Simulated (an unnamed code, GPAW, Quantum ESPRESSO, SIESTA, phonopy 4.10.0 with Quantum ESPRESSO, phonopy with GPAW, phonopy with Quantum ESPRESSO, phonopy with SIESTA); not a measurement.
# LiSnH3 (Pm-3m): zone-centre modes from displaced atoms

Is this structure of LiSnH3 (Pm-3m) stable at the zone centre, and do the programs agree?

Main program and level: Quantum ESPRESSO 7.5; DFT LDA, scalar-relativistic, plane waves, JTH PAW pseudopotentials (first level).

The structure was built from a prototype and need not be the compound's stable phase.

**1. The structure**

The structure is cubic, space group Pm-3m (No. 221). The conventional cell has a = 4.802 Å, b = 4.802 Å, c = 4.802 Å, α = 90.00°, β = 90.00°, γ = 90.00°. Nearest to Li lie 12 H at 3.40 Å. Nearest to Sn lie 6 H at 2.40 Å. H has 2 Sn at 2.40 Å nearest. Farther neighbours are not listed.

As a file:

```cif
data_structure
_symmetry_space_group_name_H-M 'P 1'
_symmetry_Int_Tables_number 1
_cell_length_a 4.8020
_cell_length_b 4.8020
_cell_length_c 4.8020
_cell_angle_alpha 90.000
_cell_angle_beta 90.000
_cell_angle_gamma 90.000
_cell_volume 110.73
loop_
_atom_site_label
_atom_site_type_symbol
_atom_site_fract_x
_atom_site_fract_y
_atom_site_fract_z
_atom_site_occupancy
Li1 Li 0.00000 0.00000 0.00000 1
Sn2 Sn 0.50000 0.50000 0.50000 1
H3 H 0.50000 0.50000 0.00000 1
H4 H 0.50000 0.00000 0.50000 1
H5 H 0.00000 0.50000 0.50000 1
```

**2. A first look**

A cheap run with smearing and empty bands tells whether the crystal has a gap, which sets the smearing width and the k meshes later on.

This step: DFT LDA, scalar-relativistic, plane waves, PAW; PAW set soft_1 (unnamed code).

File input.yaml:

```yaml
crystal:
  lattice:
    - [4.802, 0.0, 0.0]
    - [0.0, 4.802, 0.0]
    - [0.0, 0.0, 4.802]
  atoms:
    - { symbol: Li, position: [0.0, 0.0, 0.0] }
    - { symbol: Sn, position: [0.5, 0.5, 0.5] }
    - { symbol: H, position: [0.5, 0.5, 0.0] }
    - { symbol: H, position: [0.5, 0.0, 0.5] }
    - { symbol: H, position: [0.0, 0.5, 0.5] }
kpoints:
  mp_grid: { grid: [4, 4, 4] }
hamiltonian:
  xc: lda
  pseudopotentials: { kind: paw, paw: { folder: soft_1 }, xc_functional: pbe }
scf:
  occupations: { method: gaussian, width: 0.1 }
output:
  forces: true
  stress: true
  eigenvalues: true
```

Launch:

```sh
> dft run input.yaml --threads 2 --pin off --max-ram 5120MiB --backend cpu --events-out ev --progress --plain --runs-dir out
```

Numbers of over 12 decimals in the logs are rounded to 6 here.

Log:

```text
Engine: dft, aarch64-unknown-linux-gnu
Pseudopotentials: kind: paw
Pseudopotential: Li, paw, valence charge 3, recommended cutoff 420 eV (normal), soft_1/Li.paw
Pseudopotential: Sn, paw, valence charge 14, recommended cutoff 420 eV (normal), soft_1/Sn.paw
Pseudopotential: H, paw, valence charge 1, recommended cutoff 420 eV (normal), soft_1/H.paw
Functional definition: SPW92
  exchange = slater_x
  correlation = pw_c
Crystal: 5 atoms, lattice volume = 110.730 Å³
Basis set: ecut = 420 eV, 2109 PW (Γ)
Bands: 15, of which v1, the nominal top of the filled ones, is band 10 counted from 1 (9 counted from 0)
Symmetry: 48 space group operations
Space group: Pm-3m (ITA 221), of the structure as read, at distance tolerance 4.8e-5 Å
k-points: 10 of 64
Non-local potential: Li, projectors of the file, l = 0: 3, l = 1: 2, l = 2: 1
Non-local potential: Sn, projectors of the file, l = 0: 2, l = 1: 2, l = 2: 2, l = 3: 1
[...]
--- Forces (eV/Å), atoms counted from 1 ---
  atom   1  Li    -0.00000000     0.00000000    -0.00000000
  atom   2  Sn     0.00000000    -0.00000000     0.00000000
  atom   3  H      0.00000000     0.00000000    -0.00000000
  atom   4  H     -0.00000000     0.00000000     0.00000000
  atom   5  H      0.00000000     0.00000000     0.00000000
  max |Σ_I F_I| component: 1.65e-29 eV/Å
--- Stress (GPa, compression-positive) ---
       -6.142742       0.000000      -0.000000
        0.000000      -6.142742       0.000000
        0.000000       0.000000      -6.142742
  P = ⅓ Tr σ = -6.1427 GPa (-61.427 kbar)
--- Band table (eV; the first three rows and the last of 10) ---
  k-point 0: bands = [... 6 lower, -6.7239, -0.1095, -0.1095, 1.6015, 1.7172, 1.7172, 1.7172, 5.5940, ... 1 higher]
  k-point 1: bands = [... 6 lower, -6.5009, -1.6746, -0.0439, 1.2870, 1.9368, 1.9368, 4.3109, 4.7127, ... 1 higher]
  k-point 2: bands = [... 6 lower, -6.2121, -2.7053, 0.0255, 1.6008, 2.2155, 2.2155, 3.6116, 5.5039, ... 1 higher]
  k-point 9: bands = [... 6 lower, -4.9668, -2.1807, -2.1807, -2.1807, 3.1078, 3.1078, 3.1078, 4.2417, ... 1 higher]
[key lines of the parts left out:]
SCF converged after 7 iterations
Free energy (F): -6125.193985 eV
Fermi energy:    1.666403 eV
```

Run time: 0.81 s. Hardware: 2 threads of Arm Neoverse V1, shared host; peak memory 0.29 GiB; 1.4 s of CPU time.

Worked out from the results:

```yaml
pressure: -6.143 GPa
volume_per_atom: 22.15 Å³
gap_on_the_k_mesh: 0.1157 eV
```

A gap of 0.12 eV on this mesh is too small to trust, so smearing is kept; the start stands at -6.1 GPa.

**3. Relaxing the cell, Quantum ESPRESSO LDA**

A level has its own equilibrium cell, which is sought here; levels that aren't relaxed below take the first one's cell. Plane waves with JTH PAW potentials: the basis doesn't move with the atoms and converges with the cutoff.

This step: DFT LDA, scalar-relativistic, plane waves, JTH PAW pseudopotentials (Quantum ESPRESSO 7.5).

File relax.py:

```python
import os
import numpy as np
from ase.io import read, write
from ase.calculators.espresso import Espresso, EspressoProfile
from ase.constraints import FixSymmetry
from ase.optimize import BFGS
from ase.filters import FrechetCellFilter

def calculator(label):
    return Espresso(profile=EspressoProfile(command='mpirun -n 2 pw.x -nk 2', pseudo_dir=os.path.abspath('pseudo')), directory=label,
                    pseudopotentials={'Li': 'Li.upf', 'Sn': 'Sn.upf', 'H': 'H.upf'}, kpts=(6, 6, 6),
                    input_data=dict(ecutwfc=68.0, ecutrho=340.0, occupations='smearing', smearing='fd', degauss=0.00735, conv_thr=1e-10,
                                    mixing_beta=0.7, electron_maxstep=200, tprnfor=True, tstress=True))

atoms = read('POSCAR')
atoms.set_constraint(FixSymmetry(atoms, symprec=1e-3))
atoms.calc = calculator('relax')
opt = BFGS(FrechetCellFilter(atoms), trajectory='relax.traj')
if not opt.run(fmax=0.002, steps=80):
    raise RuntimeError('relaxation not converged')
print('cell', atoms.cell.cellpar().round(4), 'volume per atom', round(atoms.get_volume() / len(atoms), 4))
```

File POSCAR:

```
Li Sn H 
 1.0000000000000000
     4.8019999999999996    0.0000000000000000    0.0000000000000000
     0.0000000000000000    4.8019999999999996    0.0000000000000000
     0.0000000000000000    0.0000000000000000    4.8019999999999996
 Li  Sn  H  
   1   1   3
Direct
  0.0000000000000000  0.0000000000000000  0.0000000000000000
  0.5000000000000000  0.5000000000000000  0.5000000000000000
  0.5000000000000000  0.5000000000000000  0.0000000000000000
  0.5000000000000000  0.0000000000000000  0.5000000000000000
  0.0000000000000000  0.5000000000000000  0.5000000000000000
```

Launch:

```sh
> python relax.py
```

Log:

```text
[clock times left out]
Step          Energy          fmax
BFGS:    0    -6114.659737        0.924913
BFGS:    1    -6114.696195        0.915169
BFGS:    2    -6115.198629        0.754321
BFGS:    3    -6115.590708        0.542787
BFGS:    4    -6115.838227        0.276826
BFGS:    5    -6115.916022        0.023180
BFGS:    6    -6115.916532        0.001865
cell [ 4.0938  4.0938  4.0938 90.     90.     90.    ] volume per atom 13.722
```

The steps of the relaxation:

```csv
step,energy less that of the first step (eV),volume (Å³)
1,0.0000,110.73
2,-0.0365,109.86
3,-0.5389,97.43
4,-0.9310,86.42
5,-1.1785,76.64
6,-1.2563,67.98
7,-1.2568,68.61
```

```csv
cell as run,before,after,change
a (Å),4.802,4.094,-14.7 %
b (Å),4.802,4.094,-14.7 %
c (Å),4.802,4.094,-14.7 %
volume (Å³/atom),22.15,13.72,-38.0 %
```

Final coordinates:

```
Li Sn H
1.0
     4.09383    0.00000    0.00000
     0.00000    4.09383    0.00000
     0.00000    0.00000    4.09383
Li Sn H
1 1 3
Direct
  0.00000 0.00000 0.00000
  0.50000 0.50000 0.50000
  0.50000 0.50000 0.00000
  0.50000 0.00000 0.50000
  0.00000 0.50000 0.50000
```

Worked out from the results:

```yaml
volume_per_atom: 13.72 Å³
```

The cutoff is raised for this step, since the stress converges more slowly than the forces and a low one would shrink the cell.

**4. Displaced cells, Quantum ESPRESSO LDA (own cell)**

At the zone centre all cells move alike, so single atoms of the unit cell are moved, by 0.02 Å along the few directions that symmetry leaves unlike.

File forces.py:

```python
import os
import numpy as np
from ase.io import read, write
from ase.calculators.espresso import Espresso, EspressoProfile
from glob import glob

def calculator(label):
    return Espresso(profile=EspressoProfile(command='mpirun -n 2 pw.x -nk 2', pseudo_dir=os.path.abspath('pseudo')), directory=label,
                    pseudopotentials={'Li': 'Li.upf', 'Sn': 'Sn.upf', 'H': 'H.upf'}, kpts=(6, 6, 6),
                    input_data=dict(ecutwfc=50.0, ecutrho=250.0, occupations='smearing', smearing='fd', degauss=0.00735, conv_thr=1e-10,
                                    mixing_beta=0.7, electron_maxstep=200, tprnfor=True, tstress=False))

forces = []
for name in sorted(glob('POSCAR-*')):
    atoms = read(name, format='vasp')
    atoms.calc = calculator(name.replace('POSCAR', 'disp'))
    forces.append(atoms.get_forces())
    print(name, 'energy', round(atoms.get_potential_energy(), 6), 'eV  largest force', round(float(abs(forces[-1]).max()), 5), 'eV/A', flush=True)
np.save('forces.npy', np.array(forces))
```

File POSCAR:

```
Li Sn H 
 1.0000000000000000
     4.0938283000000011    0.0000000000000000    0.0000000000000000
     0.0000000000000000    4.0938283000000011    0.0000000000000000
     0.0000000000000000    0.0000000000000000    4.0938283000000011
 Li  Sn  H  
   1   1   3
Direct
  0.0000000000000000  0.0000000000000000  0.0000000000000000
  0.5000000000000000  0.5000000000000000  0.5000000000000000
  0.5000000000000000  0.5000000000000000  0.0000000000000000
  0.5000000000000000  0.0000000000000000  0.5000000000000000
  0.0000000000000000  0.5000000000000000  0.5000000000000000
```

File displace.py:

```python
import phonopy
from phonopy.interface.calculator import read_crystal_structure, write_supercells_with_displacements

cell, info = read_crystal_structure('POSCAR', interface_mode='vasp')
ph = phonopy.Phonopy(cell, supercell_matrix=[1, 1, 1], primitive_matrix='P')
ph.generate_displacements(distance=0.02)
write_supercells_with_displacements('vasp', ph.supercell, ph.supercells_with_displacements)
ph.save('phonopy_disp.yaml')
print(len(ph.supercells_with_displacements), 'displaced supercells of', len(ph.supercell), 'atoms')
```

Launch:

```sh
> python displace.py
> python forces.py
```

Log:

```text
POSCAR-001 energy -6115.88879 eV  largest force 0.00958 eV/A
POSCAR-002 energy -6115.888609 eV  largest force 0.027 eV/A
POSCAR-003 energy -6115.888771 eV  largest force 0.01935 eV/A
```

The largest force components lie between 0.0096 and 0.027 eV/Å. The forces are taken at 50 Ry, well under the cutoff of the relaxation, so they carry a larger basis error.

**5. From forces to phonons, Quantum ESPRESSO LDA (own cell)**

Forces over shifts give the constants, symmetry fills in the rest, and the drift of the forces is removed so that the acoustic modes vanish at Γ.

File phonons.py:

```python
import numpy as np
import phonopy

ph = phonopy.load('phonopy_disp.yaml', produce_fc=False, is_nac=False)
f = np.load('forces.npy')
ph.forces = f - f.mean(axis=1, keepdims=True)
ph.produce_force_constants()
ph.symmetrize_force_constants()
ph.run_qpoints([[0, 0, 0]])
print('THz', np.round(ph.qpoints.frequencies[0], 3))
ph.set_irreps([0, 0, 0], degeneracy_tolerance=0.05)
ph.show_irreps()
```

Launch:

```sh
> python phonons.py
```

Log:

```text
THz [-16.834 -16.834 -16.834  -5.957  -5.957  -5.957  -0.     -0.      0.
   8.263   8.263   8.263  11.624  11.624  11.624]

-------------------------------
  Irreducible representations
-------------------------------
q-point: [0. 0. 0.]
Point group: m-3m
Point group at q-point: m-3m

Original rotation matrices:

     1         2         3         4         5         6
 --------  --------  --------  --------  --------  --------
  1  0  0  -1  0  0   0 -1  0   0  1  0  -1  0  0   1  0  0
  0  1  0   0 -1  0   1  0  0  -1  0  0   0 -1  0   0  1  0
  0  0  1   0  0 -1   0  0  1   0  0 -1   0  0  1   0  0 -1

     7         8         9        10        11        12
 --------  --------  --------  --------  --------  --------
  0  1  0   0 -1  0   1  0  0  -1  0  0   0 -1  0   0  1  0
 -1  0  0   1  0  0   0 -1  0   0  1  0  -1  0  0   1  0  0
  0  0  1   0  0 -1   0  0 -1   0  0  1   0  0 -1   0  0  1

    13        14        15        16        17        18
 --------  --------  --------  --------  --------  --------
 -1  0  0   1  0  0   0  1  0   0 -1  0   0  0  1   0  0 -1
  0  1  0   0 -1  0   1  0  0  -1  0  0   1  0  0  -1  0  0
  0  0 -1   0  0  1   0  0 -1   0  0  1   0  1  0   0 -1  0

    19        20        21        22        23        24
 --------  --------  --------  --------  --------  --------
  0  0  1   0  0 -1   0  0  1   0  0 -1   0  0  1   0  0 -1
  0 -1  0   0  1  0  -1  0  0   1  0  0   0  1  0   0 -1  0
  1  0  0  -1  0  0   0 -1  0   0  1  0  -1  0  0   1  0  0

    25        26        27        28        29        30
 --------  --------  --------  --------  --------  --------
  0  0 -1   0  0  1   0  0 -1   0  0  1   0  0 -1   0  0  1
  1  0  0  -1  0  0   0 -1  0   0  1  0  -1  0  0   1  0  0
  0 -1  0   0  1  0  -1  0  0   1  0  0   0  1  0   0 -1  0

    31        32        33        34        35        36
 --------  --------  --------  --------  --------  --------
  0  0 -1   0  0  1   0  1  0   0 -1  0   1  0  0  -1  0  0
[...]
37        38        39        40        41        42
 --------  --------  --------  --------  --------  --------
[...]
43        44        45        46        47        48
 --------  --------  --------  --------  --------  --------
[...]
Transformation matrix:

 1.000  0.000  0.000
 0.000  1.000  0.000
 0.000  0.000  1.000

Rotation matrices after transformation matrix:

     E         i        C4        S4       C4^2       sgh
 --------  --------  --------  --------  --------  --------
[...]
C4        S4       C4^2       sgh       C2        sgd
 --------  --------  --------  --------  --------  --------
[...]
C4^2       sgh       C2        sgd       C3        S6
 --------  --------  --------  --------  --------  --------
[...]
C2        sgd       C3        S6        C4        S4
 --------  --------  --------  --------  --------  --------
[...]
C3        S6        C2        sgd       C3        S6
 --------  --------  --------  --------  --------  --------
[...]
C4        S4        C3        S6        C4        S4
 --------  --------  --------  --------  --------  --------
[...]
0  1  0   0 -1  0   0  0  1   0  0 -1   0  0  1   0  0 -1
  1  0  0  -1  0  0   1  0  0  -1  0  0   0 -1  0   0  1  0

    C3        S6        C2        sgd       C3        S6
 --------  --------  --------  --------  --------  --------
  0 -1  0   0  1  0  -1  0  0   1  0  0   0 -1  0   0  1  0
  0  0  1   0  0 -1   0  0  1   0  0 -1   0  0 -1   0  0  1
 -1  0  0   1  0  0   0  1  0   0 -1  0   1  0  0  -1  0  0

    C2        sgd       C3        S6        C4        S4
 --------  --------  --------  --------  --------  --------
 -1  0  0   1  0  0   0  1  0   0 -1  0   1  0  0  -1  0  0
  0  0 -1   0  0  1   0  0 -1   0  0  1   0  0 -1   0  0  1
  0 -1  0   0  1  0  -1  0  0   1  0  0   0  1  0   0 -1  0

Character table:

  1 ( -16.834): T1u
    ( 3,   0.0) ( 3, 180.0) ( 1,   0.0) ( 1, 180.0) ( 1, 180.0) ( 1,   0.0)
    ( 1,   0.0) ( 1, 180.0) ( 1, 180.0) ( 1,   0.0) ( 1, 180.0) ( 1,   0.0)
    ( 1, 180.0) ( 1,   0.0) ( 1, 180.0) ( 1,   0.0) ( 0,   0.0) ( 0,   0.0)
    ( 1, 180.0) ( 1,   0.0) ( 0,   0.0) ( 0,   0.0) ( 1,   0.0) ( 1, 180.0)
    ( 0,   0.0) ( 0,   0.0) ( 1, 180.0) ( 1,   0.0) ( 0,   0.0) ( 0,   0.0)
    ( 1,   0.0) ( 1, 180.0) ( 0,   0.0) ( 0,   0.0) ( 1,   0.0) ( 1, 180.0)
    ( 0,   0.0) ( 0,   0.0) ( 1, 180.0) ( 1,   0.0) ( 0,   0.0) ( 0,   0.0)
    ( 1, 180.0) ( 1,   0.0) ( 0,   0.0) ( 0,   0.0) ( 1,   0.0) ( 1, 180.0)

  4 (  -5.957): T1u
    ( 3,   0.0) ( 3, 180.0) ( 1,   0.0) ( 1, 180.0) ( 1, 180.0) ( 1,   0.0)
    ( 1,   0.0) ( 1, 180.0) ( 1, 180.0) ( 1,   0.0) ( 1, 180.0) ( 1,   0.0)
    ( 1, 180.0) ( 1,   0.0) ( 1, 180.0) ( 1,   0.0) ( 0,   0.0) ( 0,   0.0)
    ( 1, 180.0) ( 1,   0.0) ( 0,   0.0) ( 0,   0.0) ( 1,   0.0) ( 1, 180.0)
    ( 0,   0.0) ( 0,   0.0) ( 1, 180.0) ( 1,   0.0) ( 0,   0.0) ( 0,   0.0)
    ( 1,   0.0) ( 1, 180.0) ( 0,   0.0) ( 0,   0.0) ( 1,   0.0) ( 1, 180.0)
    ( 0,   0.0) ( 0,   0.0) ( 1, 180.0) ( 1,   0.0) ( 0,   0.0) ( 0,   0.0)
    ( 1, 180.0) ( 1,   0.0) ( 0,   0.0) ( 0,   0.0) ( 1,   0.0) ( 1, 180.0)

  7 (  -0.000): T1u
[...]
10 (   8.263): T2u
[...]
13 (  11.624): T1u
    ( 3,   0.0) ( 3, 180.0) ( 1,   0.0) ( 1, 180.0) ( 1, 180.0) ( 1,   0.0)
    ( 1,   0.0) ( 1, 180.0) ( 1, 180.0) ( 1,   0.0) ( 1, 180.0) ( 1,   0.0)
    ( 1, 180.0) ( 1,   0.0) ( 1, 180.0) ( 1,   0.0) ( 0,   0.0) ( 0,   0.0)
    ( 1, 180.0) ( 1,   0.0) ( 0,   0.0) ( 0,   0.0) ( 1,   0.0) ( 1, 180.0)
    ( 0,   0.0) ( 0,   0.0) ( 1, 180.0) ( 1,   0.0) ( 0,   0.0) ( 0,   0.0)
    ( 1,   0.0) ( 1, 180.0) ( 0,   0.0) ( 0,   0.0) ( 1,   0.0) ( 1, 180.0)
    ( 0,   0.0) ( 0,   0.0) ( 1, 180.0) ( 1,   0.0) ( 0,   0.0) ( 0,   0.0)
    ( 1, 180.0) ( 1,   0.0) ( 0,   0.0) ( 0,   0.0) ( 1,   0.0) ( 1, 180.0)
```

Worked out from the results:

| Item | Value |
| --- | --- |
| highest optical zone-centre mode (no LO-TO term) | 387.7 cm⁻¹ |
| lowest optical zone-centre mode | -561.5 cm⁻¹ |

No LO-TO term; unit eigenvectors of the mass-weighted matrix. The modes at Γ (shares of kinetic energy by element, %) (negative means imaginary):

```csv
mode,frequency (cm⁻¹),symmetry,Li %,Sn %,H %
1,-561.5,T1u,0,1,99
2,-561.5,T1u,0,1,99
3,-561.5,T1u,0,1,99
4,-198.7,T1u,84,3,13
5,-198.7,T1u,84,3,13
6,-198.7,T1u,84,3,13
7,0.0,T1u,5,92,2
8,0.0,T1u,5,92,2
9,0.0,T1u,5,92,2
10,275.6,T2u,0,0,100
11,275.6,T2u,0,0,100
12,275.6,T2u,0,0,100
13,387.7,T1u,10,3,86
14,387.7,T1u,10,3,86
15,387.7,T1u,10,3,86
```

Displacements in mode 2 (-561.5 cm⁻¹), the largest set to 1:
```
Li1  0.00  0.00 -0.03
Sn2  0.00  0.00 -0.01
H3   0.00 -0.01  1.00
H4   0.00 -0.07  0.11
H5   0.00 -0.01  0.11
```

Displacements in mode 4 (-198.7 cm⁻¹), the largest set to 1:
```
Li1  0.20 -0.03  1.00
Sn2 -0.01  0.00 -0.05
H3  -0.14  0.02  0.30
H4  -0.14 -0.01 -0.70
H5   0.06  0.02 -0.70
```

The lowest optical mode at Γ is imaginary, 562i cm⁻¹.

**6. Displaced cells, SIESTA LDA TZP**

Strictly confined atomic orbitals (TZP) keep the basis small; forces then carry an error of the basis and a ripple from the real-space grid.

This step: DFT LDA, numerical atomic orbitals (TZP), PseudoDojo norm-conserving pseudopotentials converted to PSML (SIESTA 5.4.2).

File forces.py:

```python
import os
import numpy as np
from ase.io import read, write
from ase.units import Rydberg
from ase.calculators.siesta import Siesta
from ase.calculators.siesta.parameters import Species
from glob import glob

def calculator(label):
    return Siesta(label='siesta', directory=label, command='mpirun -n 2 siesta < PREFIX.fdf > PREFIX.out', xc='PW92', basis_set='TZP',
                  energy_shift=0.01 * Rydberg, mesh_cutoff=800 * Rydberg, spin='non-polarized', pseudo_path=os.path.abspath('pseudo'), symlink_pseudos=True,
                  species=[Species(symbol=e, basis_set='TZP', pseudopotential=e + '.psml') for e in ['Li', 'Sn', 'H']],
                  fdf_arguments={'kgrid.MonkhorstPack': ['8 0 0 0.0', '0 8 0 0.0', '0 0 8 0.0'], 'SCF.DM.Tolerance': 1e-6, 'MaxSCFIterations': 200, 'SCF.MustConverge': True,
                                 'ElectronicTemperature': '0.1 eV', 'SCF.Mixer.Weight': 0.2, 'SCF.Mixer.History': 8, 'Diag.ParallelOverK': True, 'PAO.Polarization.NonPerturbative': True,
                                 'Grid.CellSampling': ['0.5 0.5 0.0', '0.5 0.0 0.5', '0.0 0.5 0.5']})

forces = []
for name in sorted(glob('POSCAR-*')):
    atoms = read(name, format='vasp')
    atoms.calc = calculator(name.replace('POSCAR', 'disp'))
    forces.append(atoms.get_forces())
    print(name, 'energy', round(atoms.get_potential_energy(), 6), 'eV  largest force', round(float(abs(forces[-1]).max()), 5), 'eV/A', flush=True)
np.save('forces.npy', np.array(forces))
```

POSCAR is that of step 4.

displace.py is that of step 4.

Launch:

```sh
> python displace.py
> python forces.py
```

Log:

```text
POSCAR-001 energy -2376.224992 eV  largest force 0.01087 eV/A
POSCAR-002 energy -2376.224546 eV  largest force 0.04021 eV/A
POSCAR-003 energy -2376.224882 eV  largest force 0.0105 eV/A
```

Numbers from this step:

```yaml
net_force_left_over_by_displaced_cell: 0, 1.00e-4, 2.00e-5 eV/Å
```

The largest force components lie between 0.011 and 0.040 eV/Å.

(Continued in part 2 of 2.)

[Host names and launcher messages were left out of these logs when they were recorded.]

[Logs are printed without paths, hosts, clocks, repeated set-up lines and the standing remarks that a program may print on its own settings, such as how far it seeks lower states.]

[Hosts, paths, dates, database ids (printed as entryN), source tags and the programs' standing remarks are cut or masked in the printed files.]
